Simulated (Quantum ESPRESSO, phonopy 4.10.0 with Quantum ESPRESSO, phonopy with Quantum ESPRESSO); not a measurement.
**C, 4 layers: zone-centre modes from displaced atoms**

Is this structure of C, 4 layers stable at the zone centre?

Calculated with Quantum ESPRESSO 7.5; DFT LDA, plane waves, GBRV ultrasoft pseudopotentials (first level).

## (1) Starting point

The cell holds 8 atoms: 8 C. Cell: a = 2.460 Å, b = 2.460 Å, c = 25.050 Å, α = 90.0°, β = 90.0°, γ = 120.0°. Vacuum lies along c.

Structure file:

```
C
1.0
     1.23000   -2.13042    0.00000
     1.23000    2.13042    0.00000
     0.00000    0.00000   25.05000
C
8
Cartesian
  0.0000 0.0000 7.5000
  1.2300 0.7101 7.5000
  0.0000 0.0000 10.8500
  1.2300 -0.7101 10.8500
  0.0000 0.0000 14.2000
  1.2300 0.7101 14.2000
  0.0000 0.0000 17.5500
  1.2300 -0.7101 17.5500
```

## (2) The level's own cell, Quantum ESPRESSO LDA

A level has its own equilibrium cell, which is sought here; levels that aren't relaxed below take the first one's cell. Plane waves with GBRV ultrasoft potentials: the basis doesn't move with the atoms and converges with the cutoff.

Contents of relax.py:

```python
import os
import numpy as np
from ase.io import read, write
from ase.calculators.espresso import Espresso, EspressoProfile
from ase.constraints import FixSymmetry
from ase.optimize import BFGS
from ase.filters import FrechetCellFilter

def calculator(label):
    return Espresso(profile=EspressoProfile(command='mpirun -n 8 pw.x -nk 8', pseudo_dir=os.path.abspath('pseudo')), directory=label,
                    pseudopotentials={'C': 'C.upf'}, kpts=(12, 12, 1),
                    input_data=dict(ecutwfc=61.0, ecutrho=366.0, occupations='smearing', smearing='fd', degauss=0.00735, conv_thr=1e-10,
                                    mixing_beta=0.7, electron_maxstep=200, tprnfor=True, tstress=True))

atoms = read('POSCAR')
atoms.set_constraint(FixSymmetry(atoms, symprec=1e-3))
atoms.calc = calculator('relax')
opt = BFGS(FrechetCellFilter(atoms, mask=[1, 1, 0, 0, 0, 1]), trajectory='relax.traj')
if not opt.run(fmax=0.002, steps=80):
    raise RuntimeError('relaxation not converged')
print('cell', atoms.cell.cellpar().round(4), 'volume per atom', round(atoms.get_volume() / len(atoms), 4))
```

Contents of POSCAR:

```
C 
 1.0000000000000000
     1.2300000000000000   -2.1304224933097191    0.0000000000000000
     1.2300000000000000    2.1304224933097191    0.0000000000000000
     0.0000000000000000    0.0000000000000000   25.0500000000000007
 C  
   8
Direct
 -0.0000000000000000  0.0000000000000000  0.2994011976047904
  0.3333333333333333  0.6666666666666666  0.2994011976047904
 -0.0000000000000000  0.0000000000000000  0.4331337325349301
  0.6666666666666667  0.3333333333333334  0.4331337325349301
 -0.0000000000000000  0.0000000000000000  0.5668662674650699
  0.3333333333333333  0.6666666666666666  0.5668662674650699
 -0.0000000000000000  0.0000000000000000  0.7005988023952097
  0.6666666666666667  0.3333333333333334  0.7005988023952097
```

On the command line:

```
$ python relax.py
```

What it wrote:

```text
[banners, grids, parts of the stress and lines that vanish by symmetry left out]
[clock times left out]
Step          Energy          fmax
BFGS:    0    -1254.729125        0.436470
BFGS:    1    -1254.734178        0.383799
BFGS:    2    -1254.750975        0.025245
BFGS:    3    -1254.751003        0.015034
[...]
BFGS:   20    -1254.751589        0.002304
BFGS:   21    -1254.751618        0.000213
cell [  2.4443   2.4443  25.05    90.      90.     120.    ] volume per atom 16.2019
```

Wall time 3.8 min (8 MPI ranks of Arm Neoverse V2, shared host); 29 min of CPU time.

Relaxation path:

```csv
step,energy less that of the first step (eV),largest force (eV/Å),volume (Å³)
1,0.0000,0.0175,131.28
2,-0.0051,0.0111,131.08
3,-0.0218,0.0252,129.60
4,-0.0219,0.0150,129.62
5,-0.0219,0.0060,129.62
6,-0.0219,0.0080,129.62
7,-0.0219,0.0151,129.61
8,-0.0219,0.0223,129.60
9,-0.0219,0.0307,129.59
10,-0.0221,0.0315,129.59
11,-0.0221,0.0195,129.60
12,-0.0221,0.0057,129.61
13,-0.0221,0.0037,129.62
14,-0.0221,0.0041,129.62
15,-0.0221,0.0058,129.62
16,-0.0221,0.0093,129.63
17,-0.0221,0.0143,129.63
18,-0.0223,0.0188,129.64
19,-0.0223,0.0183,129.64
20,-0.0225,0.0101,129.63
21,-0.0225,0.0023,129.62
22,-0.0225,0.0002,129.62
```

```csv
cell as run,before,after,change
a (Å),2.460,2.444,-0.6 %
b (Å),2.460,2.444,-0.6 %
```

The atoms that moved most (Å, along periodic axes as changes of fractional coordinates times the final cell, across vacuum about the mean position):

```csv
atom,dx,dy,dz,length
C7,0.000,0.000,-0.052,0.052
C1,0.000,0.000,0.052,0.052
C2,0.000,0.000,0.051,0.051
C8,0.000,0.000,-0.051,0.051
C6,0.000,0.000,-0.011,0.011
C4,0.000,0.000,0.011,0.011
C3,0.000,0.000,0.011,0.011
C5,0.000,0.000,-0.011,0.011
```

Final coordinates:

```
CELL_PARAMETERS angstrom
1.22216 -2.11685 0.00000
1.22216 2.11685 0.00000
0.00000 0.00000 25.05000
ATOMIC_POSITIONS crystal
C 0.00000 0.00000 0.30147
C 0.33333 0.66667 0.30144
C 0.00000 0.00000 0.43357
C 0.66667 0.33333 0.43358
C 0.00000 0.00000 0.56643
C 0.33333 0.66667 0.56642
C 0.00000 0.00000 0.69853
C 0.66667 0.33333 0.69856
```

Numbers from this step:

| Quantity | Value |
| --- | --- |
| area per atom | 0.647 Å² |

The cutoff is raised for this step, since the stress converges more slowly than the forces and a low one would shrink the cell.

## (3) Forces on displaced atoms, Quantum ESPRESSO LDA (own cell)

At the zone centre all cells move alike, so single atoms of the unit cell are moved, by 0.02 Å along the few directions that symmetry leaves unlike. In this tall cell the chosen directions point almost along c, so the in-plane shifts are only some thousandths of an Å and the in-plane and shear modes carry more noise.

Contents of forces.py:

```python
import os
import numpy as np
from ase.io import read, write
from ase.calculators.espresso import Espresso, EspressoProfile
from glob import glob

def calculator(label):
    return Espresso(profile=EspressoProfile(command='mpirun -n 8 pw.x -nk 8', pseudo_dir=os.path.abspath('pseudo')), directory=label,
                    pseudopotentials={'C': 'C.upf'}, kpts=(12, 12, 1),
                    input_data=dict(ecutwfc=45.0, ecutrho=270.0, occupations='smearing', smearing='fd', degauss=0.00735, conv_thr=1e-10,
                                    mixing_beta=0.7, electron_maxstep=200, tprnfor=True, tstress=False))

forces = []
for name in sorted(glob('POSCAR-*')):
    atoms = read(name, format='vasp')
    atoms.calc = calculator(name.replace('POSCAR', 'disp'))
    forces.append(atoms.get_forces())
    print(name, 'energy', round(atoms.get_potential_energy(), 6), 'eV  largest force', round(float(abs(forces[-1]).max()), 5), 'eV/A', flush=True)
np.save('forces.npy', np.array(forces))
```

Contents of POSCAR:

```
C 
 1.0000000000000000
     1.2221632122568680   -2.1168487787704815    0.0000000000000000
     1.2221632122568680    2.1168487787704815    0.0000000000000000
     0.0000000000000000    0.0000000000000000   25.0500000000000007
 C  
   8
Direct
 -0.0000000000000000  0.0000000000000000  0.3014685000000000
  0.3333333333333333  0.6666666666666666  0.3014378000000000
 -0.0000000000000000  0.0000000000000000  0.4335743000000000
  0.6666666666666666  0.3333333333333333  0.4335845000000000
 -0.0000000000000000  0.0000000000000000  0.5664257000000000
  0.3333333333333333  0.6666666666666666  0.5664155000000000
 -0.0000000000000000  0.0000000000000000  0.6985315000000000
  0.6666666666666666  0.3333333333333333  0.6985622000000000
```

Contents of displace.py:

```python
import phonopy
from phonopy.interface.calculator import read_crystal_structure, write_supercells_with_displacements

cell, info = read_crystal_structure('POSCAR', interface_mode='vasp')
ph = phonopy.Phonopy(cell, supercell_matrix=[1, 1, 1], primitive_matrix='P')
ph.generate_displacements(distance=0.02)
write_supercells_with_displacements('vasp', ph.supercell, ph.supercells_with_displacements)
ph.save('phonopy_disp.yaml')
print(len(ph.supercells_with_displacements), 'displaced supercells of', len(ph.supercell), 'atoms')
```

On the command line:

```
$ python displace.py
$ python forces.py
```

What it wrote:

```text
[banners, grids, parts of the stress and lines that vanish by symmetry left out]
POSCAR-001 energy -1254.732382 eV  largest force 0.35241 eV/A
POSCAR-002 energy -1254.732375 eV  largest force 0.35238 eV/A
[...]
POSCAR-007 energy -1254.732369 eV  largest force 0.35216 eV/A
POSCAR-008 energy -1254.732407 eV  largest force 0.35176 eV/A
```

Wall time 2.1 min (8 MPI ranks).

The largest force component is 0.35 eV/Å. The forces are taken at 45 Ry, well under the cutoff of the relaxation, so they carry a larger basis error.

## (4) Force constants by phonopy, Quantum ESPRESSO LDA (own cell)

Forces over shifts give the constants, symmetry fills in the rest, and the drift of the forces is removed so that the acoustic modes vanish at Γ.

Contents of phonons.py:

```python
import numpy as np
import phonopy

ph = phonopy.load('phonopy_disp.yaml', produce_fc=False, is_nac=False)
f = np.load('forces.npy')
ph.forces = f - f.mean(axis=1, keepdims=True)
ph.produce_force_constants()
ph.symmetrize_force_constants()
ph.run_qpoints([[0, 0, 0]])
print('THz', np.round(ph.qpoints.frequencies[0], 3))
ph.set_irreps([0, 0, 0], degeneracy_tolerance=0.05)
ph.show_irreps()
```

On the command line:

```
$ python phonons.py
```

What it wrote:

```text
THz [-0.    -0.    -0.     0.37   0.37   0.775  0.775  1.041  1.041  1.324
  2.467  3.098 26.605 26.689 26.825 26.828 47.114 47.114 47.116 47.116
 47.556 47.556 47.592 47.592]

-------------------------------
  Irreducible representations
-------------------------------
q-point: [0. 0. 0.]
Point group: -3m
Point group at q-point: -3m

Original rotation matrices:

     1         2         3         4         5         6
 --------  --------  --------  --------  --------  --------
  1  0  0  -1  0  0   0 -1  0   0  1  0  -1  1  0   1 -1  0
  0  1  0   0 -1  0   1 -1  0  -1  1  0  -1  0  0   1  0  0
  0  0  1   0  0 -1   0  0  1   0  0 -1   0  0  1   0  0 -1

     7         8         9        10        11        12
 --------  --------  --------  --------  --------  --------
  0  1  0   0 -1  0   1 -1  0  -1  1  0  -1  0  0   1  0  0
  1  0  0  -1  0  0   0 -1  0   0  1  0  -1  1  0   1 -1  0
  0  0 -1   0  0  1   0  0 -1   0  0  1   0  0 -1   0  0  1

Transformation matrix:

 1.000  0.000  0.000
 0.000  1.000  0.000
 0.000  0.000  1.000

Rotation matrices after transformation matrix:

     E         i        C3        S6        C3        S6
 --------  --------  --------  --------  --------  --------
  1  0  0  -1  0  0   0 -1  0   0  1  0  -1  1  0   1 -1  0
  0  1  0   0 -1  0   1 -1  0  -1  1  0  -1  0  0   1  0  0
  0  0  1   0  0 -1   0  0  1   0  0 -1   0  0  1   0  0 -1

    C2'       sgd       C2'       sgd       C2'       sgd
 --------  --------  --------  --------  --------  --------
  0  1  0   0 -1  0   1 -1  0  -1  1  0  -1  0  0   1  0  0
  1  0  0  -1  0  0   0 -1  0   0  1  0  -1  1  0   1 -1  0
  0  0 -1   0  0  1   0  0 -1   0  0  1   0  0 -1   0  0  1

Character table:

  1 (  -0.000): Not found. Try adjusting tolerance value in IRREPS.
    ( 3,   0.0) ( 3, 180.0) ( 0,   0.0) ( 0,   0.0) ( 0,   0.0) ( 0,   0.0)
    ( 1, 180.0) ( 1,   0.0) ( 1, 180.0) ( 1,   0.0) ( 1, 180.0) ( 1,   0.0)

  4 (   0.370): Eg
    ( 2,   0.0) ( 2,   0.0) ( 1, 180.0) ( 1, 180.0) ( 1, 180.0) ( 1, 180.0)
    ( 0,   0.0) ( 0,   0.0) ( 0,   0.0) ( 0,   0.0) ( 0,   0.0) ( 0,   0.0)

  6 (   0.775): Eu
    ( 2,   0.0) ( 2, 180.0) ( 1, 180.0) ( 1,   0.0) ( 1, 180.0) ( 1,   0.0)
    ( 0,   0.0) ( 0,   0.0) ( 0,   0.0) ( 0,   0.0) ( 0,   0.0) ( 0,   0.0)

  8 (   1.041): Eg
    ( 2,   0.0) ( 2,   0.0) ( 1, 180.0) ( 1, 180.0) ( 1, 180.0) ( 1, 180.0)
    ( 0,   0.0) ( 0,   0.0) ( 0,   0.0) ( 0,   0.0) ( 0,   0.0) ( 0,   0.0)

 10 (   1.324): A1g
    ( 1,   0.0) ( 1,   0.0) ( 1,   0.0) ( 1,   0.0) ( 1,   0.0) ( 1,   0.0)
    ( 1,   0.0) ( 1,   0.0) ( 1,   0.0) ( 1,   0.0) ( 1,   0.0) ( 1,   0.0)

 11 (   2.467): A2u
    ( 1,   0.0) ( 1, 180.0) ( 1,   0.0) ( 1, 180.0) ( 1,   0.0) ( 1, 180.0)
    ( 1, 180.0) ( 1,   0.0) ( 1, 180.0) ( 1,   0.0) ( 1, 180.0) ( 1,   0.0)

 12 (   3.098): A1g
    ( 1,   0.0) ( 1,   0.0) ( 1,   0.0) ( 1,   0.0) ( 1,   0.0) ( 1,   0.0)
    ( 1,   0.0) ( 1,   0.0) ( 1,   0.0) ( 1,   0.0) ( 1,   0.0) ( 1,   0.0)

 13 (  26.605): A1g
    ( 1,   0.0) ( 1,   0.0) ( 1,   0.0) ( 1,   0.0) ( 1,   0.0) ( 1,   0.0)
    ( 1,   0.0) ( 1,   0.0) ( 1,   0.0) ( 1,   0.0) ( 1,   0.0) ( 1,   0.0)

 14 (  26.689): A2u
    ( 1,   0.0) ( 1, 180.0) ( 1,   0.0) ( 1, 180.0) ( 1,   0.0) ( 1, 180.0)
    ( 1, 180.0) ( 1,   0.0) ( 1, 180.0) ( 1,   0.0) ( 1, 180.0) ( 1,   0.0)

 15 (  26.825): Not found. Try adjusting tolerance value in IRREPS.
    ( 2,   0.0) ( 0,   0.0) ( 2,   0.0) ( 0,   0.0) ( 2,   0.0) ( 0,   0.0)
    ( 0,   0.0) ( 2,   0.0) ( 0,   0.0) ( 2,   0.0) ( 0,   0.0) ( 2,   0.0)

 17 (  47.114): Not found. Try adjusting tolerance value in IRREPS.
    ( 4,   0.0) ( 0,   0.0) ( 2, 180.0) ( 0,   0.0) ( 2, 180.0) ( 0,   0.0)
    ( 0,   0.0) ( 0,   0.0) ( 0,   0.0) ( 0,   0.0) ( 0,   0.0) ( 0,   0.0)

 21 (  47.556): Not found. Try adjusting tolerance value in IRREPS.
    ( 4,   0.0) ( 0,   0.0) ( 2, 180.0) ( 0,   0.0) ( 2, 180.0) ( 0,   0.0)
    ( 0,   0.0) ( 0,   0.0) ( 0,   0.0) ( 0,   0.0) ( 0,   0.0) ( 0,   0.0)
```

Worked out from the results:

```
highest optical zone-centre mode (no LO-TO term) : 1587 cm⁻¹
lowest optical zone-centre mode                  : 12.35 cm⁻¹
```

No LO-TO term; unit eigenvectors of the mass-weighted matrix. Modes at Γ:

```csv
mode,frequency (cm⁻¹)
1,0.0
2,0.0
3,0.0
4,12.3
5,12.3
6,25.9
7,25.9
8,34.7
9,34.7
10,44.2
11,82.3
12,103.3
13,887.5
14,890.2
15,894.8
16,894.9
17,1571.6
18,1571.6
19,1571.6
20,1571.6
21,1586.3
22,1586.3
23,1587.5
24,1587.5
```

Displacements in mode 5 (12.3 cm⁻¹), the largest set to 1:
```
C1  -1.00  0.05  0.00
C2  -1.00  0.05  0.00
C3  -0.45  0.02  0.00
C4  -0.45  0.02  0.00
C5   0.45 -0.02  0.00
C6   0.45 -0.02  0.00
C7   1.00 -0.05  0.00
C8   1.00 -0.05  0.00
```

Displacements in mode 21 (1586.3 cm⁻¹), the largest set to 1:
```
C1  -0.05  0.00  0.00
C2   0.05  0.00  0.00
C3  -1.00  0.00  0.00
C4   1.00  0.00  0.00
C5   1.00  0.00  0.00
C6  -1.00  0.00  0.00
C7   0.05  0.00  0.00
C8  -0.05  0.00  0.00
```

The lowest optical mode at Γ lies at 12 cm⁻¹. The 9 lowest optical modes, in which whole layers slide or breathe, lie at 12, 26, 35, 44, 82 and 103 cm⁻¹.

## (5) The level's own cell, Quantum ESPRESSO PBEsol

A level has its own equilibrium cell, which is sought here; levels that aren't relaxed below take the first one's cell. Plane waves with GBRV ultrasoft potentials: the basis doesn't move with the atoms and converges with the cutoff.

The potential files change with the level, under the same file names as before.

This step: DFT PBEsol, plane waves, GBRV ultrasoft pseudopotentials (Quantum ESPRESSO 7.5).

Edit relax.py of step 2 so:

```diff
@@ -10,3 +10,3 @@
     return Espresso(profile=EspressoProfile(command='mpirun -n 8 pw.x -nk 8', pseudo_dir=os.path.abspath('pseudo')), directory=label,
-                    pseudopotentials={'C': 'C.upf'}, kpts=(12, 12, 1),
+                    pseudopotentials={'C': 'C.upf'}, kpts=(15, 15, 1),
                     input_data=dict(ecutwfc=61.0, ecutrho=366.0, occupations='smearing', smearing='fd', degauss=0.00735, conv_thr=1e-10,
```

POSCAR is that of step 3.

On the command line:

```
$ python relax.py
```

What it wrote:

```text
[banners, grids, parts of the stress and lines that vanish by symmetry left out]
[clock times left out]
Step          Energy          fmax
BFGS:    0    -1249.005063        0.419873
BFGS:    1    -1249.009892        0.366884
BFGS:    2    -1249.025957        0.032775
BFGS:    3    -1249.026018        0.030697
[...]
BFGS:   21    -1249.046818        0.008810
BFGS:   22    -1249.046824        0.001267
cell [  2.4593   2.4593  25.05    90.      90.     120.    ] volume per atom 16.401
```

The job ended after 5.6 min (8 MPI ranks; 44 min of CPU time).

Step by step (22 of 23):

```csv
step,energy less that of the first step (eV),largest force (eV/Å),volume (Å³)
1,0.0000,0.0314,129.62
2,-0.0048,0.0300,129.81
3,-0.0209,0.0328,131.18
4,-0.0210,0.0307,131.20
5,-0.0214,0.0428,131.32
6,-0.0221,0.0637,131.42
7,-0.0238,0.0983,131.55
8,-0.0266,0.1268,131.62
9,-0.0308,0.1241,131.55
10,-0.0340,0.0710,131.34
11,-0.0348,0.0357,131.20
13,-0.0350,0.0339,131.18
14,-0.0352,0.0453,131.18
15,-0.0357,0.0655,131.20
16,-0.0367,0.0929,131.24
17,-0.0383,0.0973,131.29
18,-0.0402,0.0600,131.30
19,-0.0413,0.0065,131.27
20,-0.0416,0.0236,131.24
21,-0.0417,0.0212,131.22
22,-0.0418,0.0088,131.21
23,-0.0418,0.0013,131.21
```

```csv
cell as run,before,after,change
a (Å),2.444,2.459,+0.6 %
b (Å),2.444,2.459,+0.6 %
```

The atoms that moved most (Å, along periodic axes as changes of fractional coordinates times the final cell, across vacuum about the mean position):

```csv
atom,dx,dy,dz,length
C1,0.000,0.000,-0.494,0.494
C7,0.000,0.000,0.494,0.494
C2,0.000,0.000,-0.494,0.494
C8,0.000,0.000,0.494,0.494
C6,0.000,0.000,0.163,0.163
C4,0.000,0.000,-0.163,0.163
C3,0.000,0.000,-0.163,0.163
C5,0.000,0.000,0.163,0.163
```

The relaxed structure:

```
C
1.0
     1.22965   -2.12981    0.00000
     1.22965    2.12981    0.00000
     0.00000    0.00000   25.05000
C
8
Cartesian
  0.0000 0.0000 7.0575
  1.2296 0.7099 7.0572
  0.0000 0.0000 10.6978
  1.2296 -0.7099 10.6979
  0.0000 0.0000 14.3522
  1.2296 0.7099 14.3521
  0.0000 0.0000 17.9925
  1.2296 -0.7099 17.9928
```

Worked out from the results:

| Property | Result |
| --- | --- |
| area per atom | 0.655 Å² |

The cutoff is raised for this step, since the stress converges more slowly than the forces and a low one would shrink the cell.

## (6) Displaced cells, Quantum ESPRESSO PBEsol (own cell)

In this tall cell the chosen directions point almost along c, so the in-plane shifts are only some thousandths of an Å and the in-plane and shear modes carry more noise.

Edit forces.py of step 3 so:

```diff
@@ -8,3 +8,3 @@
     return Espresso(profile=EspressoProfile(command='mpirun -n 8 pw.x -nk 8', pseudo_dir=os.path.abspath('pseudo')), directory=label,
-                    pseudopotentials={'C': 'C.upf'}, kpts=(12, 12, 1),
+                    pseudopotentials={'C': 'C.upf'}, kpts=(15, 15, 1),
                     input_data=dict(ecutwfc=45.0, ecutrho=270.0, occupations='smearing', smearing='fd', degauss=0.00735, conv_thr=1e-10,
```

Contents of POSCAR:

```
C 
 1.0000000000000000
     1.2296470848215402   -2.1298112262898639    0.0000000000000000
     1.2296470848215402    2.1298112262898639    0.0000000000000000
     0.0000000000000000    0.0000000000000000   25.0500000000000007
 C  
   8
Direct
 -0.0000000000000000  0.0000000000000000  0.2817363000000000
  0.3333333333333333  0.6666666666666666  0.2817244000000000
 -0.0000000000000000  0.0000000000000000  0.4270588000000000
  0.6666666666666666  0.3333333333333333  0.4270621000000001
 -0.0000000000000000  0.0000000000000000  0.5729412000000000
  0.3333333333333333  0.6666666666666666  0.5729379000000000
 -0.0000000000000000  0.0000000000000000  0.7182636999999999
  0.6666666666666666  0.3333333333333333  0.7182756000000000
```

displace.py is that of step 3.

On the command line:

```
$ python displace.py
$ python forces.py
```

What it wrote:

```text
[banners, grids, parts of the stress and lines that vanish by symmetry left out]
POSCAR-001 energy -1249.028936 eV  largest force 0.33926 eV/A
POSCAR-002 energy -1249.028983 eV  largest force 0.33702 eV/A
[...]
POSCAR-007 energy -1249.02895 eV  largest force 0.33833 eV/A
POSCAR-008 energy -1249.028974 eV  largest force 0.33712 eV/A
```

It took 3.1 min on 8 MPI ranks.

The largest force component is 0.34 eV/Å. The forces are taken at 45 Ry, well under the cutoff of the relaxation, so they carry a larger basis error.

(Continued in part 2 of 2.)

[Host names and launcher messages were left out of these logs when they were recorded.]

[Logs are printed without paths, hosts, clocks, repeated set-up lines and the standing remarks that a program may print on its own settings, such as how far it seeks lower states.]

[Hosts, paths, dates, database ids (printed as entryN), source tags and the programs' standing remarks are cut or masked in the printed files.]
